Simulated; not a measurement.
# Quasiparticle gap of Sb (honeycomb multilayer)

Wanted: the gap of Sb (honeycomb multilayer) with a many-body correction, and the time that it takes.

Method: PBE, then G0W0 on it, plane waves, PAW.

## (1) The structure

The cell holds 4 atoms: 4 Sb. Cell: a = 4.078 Å, b = 4.078 Å, c = 37.800 Å, α = 90.0°, β = 90.0°, γ = 120.0°. Regions: layer 1 (Sb-hc), 2 atoms (2 Sb); layer 2 (Sb-hc), 2 atoms (2 Sb). Vacuum lies along c.

The structure was relaxed with PBE-D3(BJ). The runs that relaxed it are not among those shown. Spin-orbit coupling is left out unless a step names it. The Coulomb interaction is cut off across the vacuum.

## (2) The PBE band structure

Levels along a band path and on the mesh show where this functional puts the band edges.

This step: DFT, PBE, plane waves, PAW; PAW set soft_1.

input.yaml

```yaml
crystal:
  lattice:
    - [4.078463948, 0.0, 0.0]
    - [-2.039231974, 3.5320533874, 0.0]
    - [0.0, 0.0, 37.8]
  atoms:
    - { symbol: Sb, position: [0.3333333333, 0.6666666667, 0.4468740392] }
    - { symbol: Sb, position: [0.6666666667, 0.3333333333, 0.4033444523] }
    - { symbol: Sb, position: [0.6666666667, 0.3333333333, 0.5966555477] }
    - { symbol: Sb, position: [0.3333333333, 0.6666666667, 0.5531259608] }
  periodic: [true, true, false]
kpoints:
  mp_grid: { grid: [6, 6, 1] }
  band_path:
    path:
      - [0, 0, 0]
      - [0.5, 0, 0]
      - [0.3333333333333, 0.3333333333333, 0]
      - [0, 0, 0]
    npoints: 10
hamiltonian:
  xc: pbe
  pseudopotentials: { kind: paw, paw: { folder: soft_1 } }
scf:
  occupations: { method: fermi_dirac, width: 0.02 }
  n_extra_bands: 5
output:
  eigenvalues: true
  write_density: true
  write_potential: true
  elf: true
  volumetric_format: npy
```

Command:

```sh
$ dft run input.yaml --threads 4 --pin off --max-ram 17510MiB --backend cpu --events-out ev --progress --plain --runs-dir out
```

Numbers of over 12 decimals in the logs are rounded to 6 here.

The log of the run:

```text
scf.n_extra_bands = 5 over 30 filled bands (N_el = 60.0): the run solves 35 bands
Engine: dft, aarch64-unknown-linux-gnu
Pseudopotentials: kind: paw
Pseudopotential: Sb, paw, valence charge 15, recommended cutoff 420 eV (normal), soft_1/Sb.paw
Functional definition: PBE
  parameter kappa = 0.804
  parameter beta = 0.066725
  exchange = pbe_x(kappa = kappa, mu = beta*pi^2/3)
  correlation = pbe_c(beta = beta)
Crystal: 4 atoms, lattice volume = 544.522 Å³
Basis set: ecut = 420 eV, 10591 PW (Γ)
Bands: 35, of which v1, the nominal top of the filled ones, is band 30 counted from 1 (29 counted from 0)
Symmetry: 12 space group operations
Space group: P-6m2 (ITA 187), of the structure as read, at distance tolerance 8.2e-5 Å
k-points: 7 of 36 (time reversal used)
Non-local potential: Sb, projectors of the file, l = 0: 2, l = 1: 2, l = 2: 2, l = 3: 1
PAW form: soft (Blöchl's): semilocal exchange-correlation on the pseudo side does not see the compensation charge
PAW one-centre angular grid: Sb, 590 points (default); XC on 64 Gauss nodes
Initial density: superposition of atomic densities (neutral atoms: chi_scale 0, normalization atom)
Initial wavefunctions: pseudopotential atomic-orbital guess
Functional: x = pbe(κ = 0.804, μ = 0.219515), c = pbe(β = 0.066725)
iter 1 solved again at ethr=8.11e-4 eV; its pass at ethr=3.10e-3 eV (dr2=4.86e-1 eV) is discarded
SCF iter   1: F=—  HF=-25937.971853 eV  |F-HF|=—  |Δ(HF+E_count)|=         —  Δρ=9.20e-3  dr2=4.88e-1  ethr=8.11e-4  ⟨swp⟩=2.0  Hψ=1801  notcnv=0
preconditioner: auto → Resta (q_TF=auto, 1.889 Å⁻¹)  ε∞=2.0  [insulator: Δε(μ)=1.015 eV  Ē_g=7.160 eV  σ=0.020 eV  W_gap=1.00  n_scr=64 (ndim 8)  ℏωp=7.1 eV  f_vac=0.692  D(μ)=0.00/eV (n_scr^D=0)  ε∞_Penn≈2.0  vacuum switching on, ρ_ref=3.7e-3 e/Å³]
SCF iter   2: F=—  HF=-25937.921025 eV  |F-HF|=—  |Δ(HF+E_count)|=   5.08e-2  Δρ=5.00e-3  dr2=1.36e-1  ethr=8.11e-4  ⟨swp⟩=2.7  Hψ=317  notcnv=0
SCF iter   3: F=—  HF=-25937.912549 eV  |F-HF|=—  |Δ(HF+E_count)|=   8.48e-3  Δρ=7.20e-4  dr2=1.75e-2  ethr=2.27e-4  ⟨swp⟩=3.6  Hψ=448  notcnv=0
SCF iter   4: F=—  HF=-25937.911605 eV  |F-HF|=—  |Δ(HF+E_count)|=   9.44e-4  Δρ=4.98e-4  dr2=6.64e-3  ethr=2.92e-5  ⟨swp⟩=4.0  Hψ=397  notcnv=0
SCF iter   5: F=—  HF=-25937.911487 eV  |F-HF|=—  |Δ(HF+E_count)|=   1.18e-4  Δρ=1.57e-4  dr2=5.05e-4  ethr=1.11e-5  ⟨swp⟩=2.4  Hψ=318  notcnv=0
SCF iter   6: F=—  HF=-25937.911545 eV  |F-HF|=—  |Δ(HF+E_count)|=   5.80e-5  Δρ=3.91e-5  dr2=6.01e-5  ethr=8.41e-7  ⟨swp⟩=2.4  Hψ=310  notcnv=0
SCF iter   7: F=—  HF=-25937.911650 eV  |F-HF|=—  |Δ(HF+E_count)|=   1.05e-4  Δρ=8.61e-6  dr2=6.24e-7  ethr=1.00e-7  ⟨swp⟩=2.9  Hψ=427  notcnv=0
SCF iter   8: F=-25937.911651 eV  HF=-25937.911651 eV  |F-HF|=2.40e-9  |Δ(HF+E_count)|=   1.03e-6  Δρ=2.54e-6  dr2=5.36e-8  ethr=1.67e-10  ⟨swp⟩=9.3  Hψ=1091  notcnv=0
SCF 1 converged in 8 iterations: F = -25937.911651 eV  dr2 = 5.36e-8
  greatest PAW one-centre occupation: 0.996 electrons in one spin orbital (limit 2), on the Sb atom at site 1 (counted from 0), in its partial waves of l = 2
NSCF: frozen V_eff on 31 k-points
WARN: The output density's exchange-correlation potential varies sharply where the density is thin. Do not read a vacuum level from v_tot or v_xc, or from such a field of the output density. On a cell that repeats whose density bears no net charge and no dipole along the vacuum's axis use v_es (v_loc + v_h of the components); under efield.dipole_correction with no amplitude use v_es + v_field, which holds any externa [...]
SCF converged after 8 iterations
Free energy (F): -25937.911651 eV
Harris-Foulkes:  -25937.911651 eV  (|F-HF|=2.40e-9)
Internal energy: -25937.911651 eV  (E = F + TS)
E sigma→0 (E₀):  -25937.911651 eV
Fermi energy:    -4.268695 eV
--- Per-component energies (eV) ---
  E_band       = -1515.705549
  E_kinetic    = 649.081035
  E_local      = -143743.129818  (includes V_loc(G=0)·N_el)
  E_nonlocal   = 1558.932999
  E_hartree    = 70903.860872
  E_xc         = -393.494490
  E_vxc        = -360.202903  (∫ρ·V_xc dr)
  E_paw        = -18174.390860  (= ΣΔE_a)
  E_vpaw       = -1428.100891  (= ΣTr[D̂ρ^β])
  E_aug_tail   = 0.000551  (compensation charges beyond the density's cutoff)
  E_ewald      = 63261.228059
  E_smearing   = -0.000000  (= −TS)
  E_closure    = 0.000000  (closes the sum)
  Σ components = -25937.911651   (vs F -25937.911651, Δ=0.00e0)
--- Band table (eV; the first three rows and the last of 7) ---
  k-point 0: bands = [... 26 lower, -4.7701, -4.7701, -4.7161, -4.7161, -3.2116, -2.7701, -2.0156, -2.0156, ... 1 higher]
  k-point 1: bands = [... 26 lower, -5.8632, -5.3368, -5.2830, -4.8405, -3.1020, -2.8230, -1.5620, -1.5472, ... 1 higher]
  k-point 2: bands = [... 26 lower, -6.0849, -6.0314, -6.0250, -5.3838, -3.8008, -3.2000, -1.9941, -1.3739, ... 1 higher]
  k-point 6: bands = [... 26 lower, -7.0799, -6.7359, -6.5935, -6.3029, -3.6241, -3.1581, -1.6666, -1.6562, ... 1 higher]
```

Run time: 9.4 s. Hardware: 4 threads of Arm Neoverse V1, shared host; peak memory 0.9 GiB; 36 s of CPU time.

Numbers from this step:

```yaml
filled_bands: 30
gap: 0.9153 eV
valence_top_at: Γ
conduction_bottom_at: k = (0.000, 0.333, 0.000)
least_direct_gap: 1.352 eV
cell_height: 37.8 Å
thickness_between_outer_atoms: 7.307 Å
ionisation_potential_top_face: 4.716 eV
electron_affinity_top_face: 3.801 eV
```

Over mesh and path the gap is 0.915 eV, from k = Γ to k = (0.000, 0.333, 0.000). The least direct gap found is 1.352 eV, at k = (0.250, 0.000, 0.000). The program's warnings for this run: xc potential rough in thin density.

Electronic bands along the path, in eV, zero at the top of the highest nominally filled band:

```tsv
point	band 27	band 28	band 29	band 30	band 31	band 32	band 33	band 34
Γ	-0.05	-0.05	0.00	0.00	1.50	1.95	2.70	2.70
halfway	-1.12	-1.03	-0.98	-0.26	1.09	1.53	3.21	3.34
M	-1.91	-1.66	-1.60	-1.38	1.38	1.77	1.85	2.84
halfway	-2.42	-2.11	-1.86	-1.36	1.60	2.17	2.62	2.80
K	-2.36	-2.02	-1.88	-1.59	1.09	1.56	3.05	3.06
halfway	-1.98	-1.91	-1.06	-0.25	1.85	2.41	2.53	2.83
Γ	-0.05	-0.05	0.00	0.00	1.50	1.95	2.70	2.70
```

Electrostatic potential energy in the ca plane at fractional y = 0.333, with atoms of Sb within 0.2 Å of it. With pseudopotentials it is smooth inside the atoms' cores, unlike the true potential.

Ten even steps from '0' (-44 eV) to '9' (0 eV), each cell a mean:
```
99999999876678999999999999988766789999999999
99999998631137899999999999986311379999999999
99999998400005899999999999984000058999999999
99999997300004899999999999983000048999999999
99999998400015899999999999984000158999999999
99999999742247899999999999987422479999999999
99999999877788899999999999988777899999999999
99999999999998888999999998888999999999999999
99999999999998878899999988788999999999999999
99999999999998878899999988788999999999999999
99999999998888888999999998888888999999999999
```
Columns run along c (16.0 Å, from fractional 0.31 to 0.73 of the cell; values clipped at the 3rd and 97th percentile), rows up along a (4.1 Å). Atoms in or near the plane, at fractional coordinates: Sb at (0.40, 0.67), Sb at (0.60, 0.67).

ELF in the ca plane at fractional y = 0.333, with atoms of Sb within 0.2 Å of it. It is the smooth field of the valence electrons, not physical close to the nuclei.

Ten even steps from '0' (0.00) to '9' (0.85), each cell a mean:
```
00013578765556654421001344566555688752100000
00135899753345542100000112454333579975210000
00247998520123431000000001343200369996410000
00247998510023321000000001233100268997420000
00247998631124431000000001343211369986310000
00125799753345543210000123455434579974200000
00012467765566655431001345566555677642000000
00000123444556556652003666556554443210000000
00000000012345556773004776555431100000000000
00000000112345556773004776555432110000000000
00000124555566556652003666556655543210000000
```
Columns run along c (16.0 Å, from fractional 0.31 to 0.73 of the cell), rows up along a (4.1 Å). Atoms in or near the plane, at fractional coordinates: Sb at (0.40, 0.67), Sb at (0.60, 0.67).

## (3) G0W0 on the 3×3×1 mesh

G0W0 replaces the xc potential by a self-energy built once from the orbitals of the start. Levels are corrected in the window of bands that the input names, at points of the mesh.

This step: G0W0 on PBE, plane waves, PAW; PAW set soft_1.

input.yaml, the sections that differ from step 2:

```yaml
kpoints:
  mp_grid: { grid: [3, 3, 1] }
scf:
  occupations: { method: fixed }
  convergence: { dr2_threshold: 1.0e-10 }
gw:
  n_empty_bands: 647
  ecut_chi: 65.0
  qp_bands: [v2, c2]
  qp_kpoints: band_edges
  screening: { model: contour_deformation }
# crystal, hamiltonian: as in step 2
# output: removed
```

The log of the run:

```text
[...]
Crystal: 4 atoms, lattice volume = 544.522 Å³
Basis set: ecut = 420 eV, 10591 PW (Γ)
Bands: 36, of which v1, the nominal top of the filled ones, is band 30 counted from 1 (29 counted from 0)
Symmetry: 12 space group operations
[...]
k-points: 3 of 9 (time reversal used)
[...]
SCF iter  11: F=-25937.165783 eV  HF=-25937.165783 eV  |F-HF|=1.09e-10  |Δ(HF+E_count)|=  2.91e-11  Δρ=2.79e-8  dr2=3.99e-12  ethr=1.00e-12  ⟨swp⟩=13.3  Hψ=612  notcnv=0
SCF 1 converged in 11 iterations: F = -25937.165783 eV  dr2 = 3.99e-12
[...]
NSCF: frozen V_eff on 3 k-points
G₀W₀ screening: q 1/3
[... further progress lines ...]
[...]
SCF converged after 11 iterations
Free energy (F): -25937.165783 eV
[...]
Internal energy: -25937.165783 eV  (E = F + TS)
E sigma→0 (E₀):  -25937.165783 eV
Fermi energy:    -4.521325 eV
[...]
--- Band table (eV) ---
  k-point 0: bands = [... 26 lower, -4.5765, -4.5765, -4.5213, -4.5213, -3.0414, -2.5928, -1.8315, -1.8315, ... 2 higher]
  k-point 1: bands = [... 26 lower, -5.8941, -5.8638, -5.8397, -5.2126, -3.6296, -3.0258, -1.8298, -1.2101, ... 2 higher]
  k-point 2: bands = [... 26 lower, -6.9156, -6.5675, -6.4241, -6.1280, -3.4491, -2.9796, -1.5154, -1.5067, ... 2 higher]
--- G₀W₀: contour deformation, 7 samples at zero and on the imaginary axis and 1 off it, 9 q-points, 647 empty bands' worth ---
  eigenvalues of the whole cell's RPA ε∞ on this k-mesh (on a slab, of 1 + 4πα/V) = 1.2424, 10.0304, 10.0304; static W/v taken at q = 0 is 0.246287
  bands read: the sum over 677 bands ends inside a degenerate multiplet in 1 slot, whose members it reads at an even weight; the widest, k=0: bands 677 to 678 (counted from 1) at 1/2 each
  gw.qp_kpoints: band_edges: 3 of 3 stored k-points solved, in 1 pass; an edge of the gap read off the rows below is read off those points alone
    ik  band        ε_KS         Σx   Σc(E_QP)       V_xc       Z   E_QP_lin       E_QP  E_QP is
     0    29     -4.5213   -15.3687     1.2947   -13.8483  0.7169    -4.7486    -4.7471  root
     0    30     -4.5213   -15.3687     1.2947   -13.8483  0.7169    -4.7486    -4.7471  root
     0    31     -3.0414    -8.7019    -3.8064   -12.6941  0.7310    -2.8543    -2.8556  root
     0    32     -2.5928    -8.7468    -4.1359   -13.1931  0.7168    -2.2791    -2.2824  root
     1    29     -5.8397   -15.0019     1.6941   -13.0278  0.6975    -6.1212    -6.1196  root
     1    30     -5.2126   -13.8335     1.0530   -12.6176  0.7107    -5.3772    -5.3755  root
     1    31     -3.6296    -7.2420    -3.2728   -10.5013  0.7327    -3.6432    -3.6432  root
     1    32     -3.0258    -7.5221    -3.5501   -11.1611  0.7170    -2.9366    -2.9370  root
     2    29     -6.4241   -14.2750     1.7964   -12.2186  0.6736    -6.6932    -6.6841  root
     2    30     -6.1280   -14.2311     1.4881   -12.5324  0.7007    -6.3404    -6.3386  root
     2    31     -3.4491    -6.5863    -3.2559    -9.8188  0.7280    -3.4726    -3.4726  root
     2    32     -2.9796    -6.9865    -3.4449   -10.4770  0.7101    -2.9340    -2.9342  root
```

It took 3.9 min on 4 threads; peak memory 6.6 GiB.

This step gave:

```yaml
bands_summed: 677
plane_waves_in_the_screening_matrix: 667
q_points_in_the_mesh: 9
g0w0_gap_over_the_corrected_points: 1.104 eV
k_of_the_valence_top: 0, 0, 0
k_of_the_conduction_bottom: 0, 0.3333, 0
starting_gap_on_the_mesh: 0.8917 eV
z_at_the_valence_top: 0.7169
z_at_the_conduction_bottom: 0.7327
least_direct_g0w0_gap_over_the_corrected_points: 1.732 eV
```

Over all 3 irreducible mesh points the G0W0 gap is 1.104 eV, from k = Γ to k = (0.000, 0.333, 0.000). The PBE gap of this run on the mesh is 0.892 eV. The two states that bound the G0W0 gap lie that far apart at the start, so the correction of the gap is 1.104 − 0.892 = +0.212 eV. The start of this run differs from the step before in mesh (6×6×1 and 3×3×1).

Labels follow the order of the start: v1 is the top filled band, c1 the lowest empty one; levels that stay degenerate share a row, the window can cut a multiplet, doubted levels are not marked in this list, bands outside the window were not corrected, and the list may be a part of the corrected levels. Levels before and after the correction, in eV, zero at the valence-band top of each column:

```tsv
	conduction bottom	valence top
Kohn-Sham	0.89	0.00
G0W0	1.10	0.00
```

```tsv
	level	occupation	energy (eV)
Kohn-Sham	Γ v2-v1	2	0.000
Kohn-Sham	Γ c1	0	1.480
Kohn-Sham	Γ c2	0	1.929
Kohn-Sham	(0 0.333 0) v2	2	-1.318
Kohn-Sham	(0 0.333 0) v1	2	-0.691
Kohn-Sham	(0 0.333 0) c1	0	0.892
Kohn-Sham	(0 0.333 0) c2	0	1.495
G0W0	Γ v2-v1	2	0.000
G0W0	Γ c1	0	1.891
G0W0	Γ c2	0	2.465
G0W0	(0 0.333 0) v2	2	-1.373
G0W0	(0 0.333 0) v1	2	-0.628
G0W0	(0 0.333 0) c1	0	1.104
G0W0	(0 0.333 0) c2	0	1.810
```

The parts of the quasiparticle energy for the two states that bound the G0W0 gap, in eV on the run's own scale (QP = start + Σx + Σc − Vxc, with Σc at the quasiparticle energy):

```tsv
edge	k	band	start	Σx	Σc	Vxc	Z	QP
valence top	Γ	29	−4.521	−15.369	1.295	−13.848	0.717	−4.747
conduction bottom	(0.000, 0.333, 0.000)	31	−3.630	−7.242	−3.273	−10.501	0.733	−3.643
```

(Part 1 of 2 ends here.)

[Paths, hosts, dates, memory and timing lines, banners, echoed tables and standing remarks are left out of the program output.]

[Logs are printed without paths, hosts, clocks, repeated set-up lines and the standing remarks that a program may print on its own settings, such as how far it seeks lower states.]

[Runs of the session that timed out or met a known fault of the program may be left out.]

[Cells called generated may have been cut or substituted from an entry of the Crystallography Open Database or the Materials Project.]

[Hosts, paths, dates, database ids (printed as entryN), source tags and the programs' standing remarks are cut or masked in the printed files.]
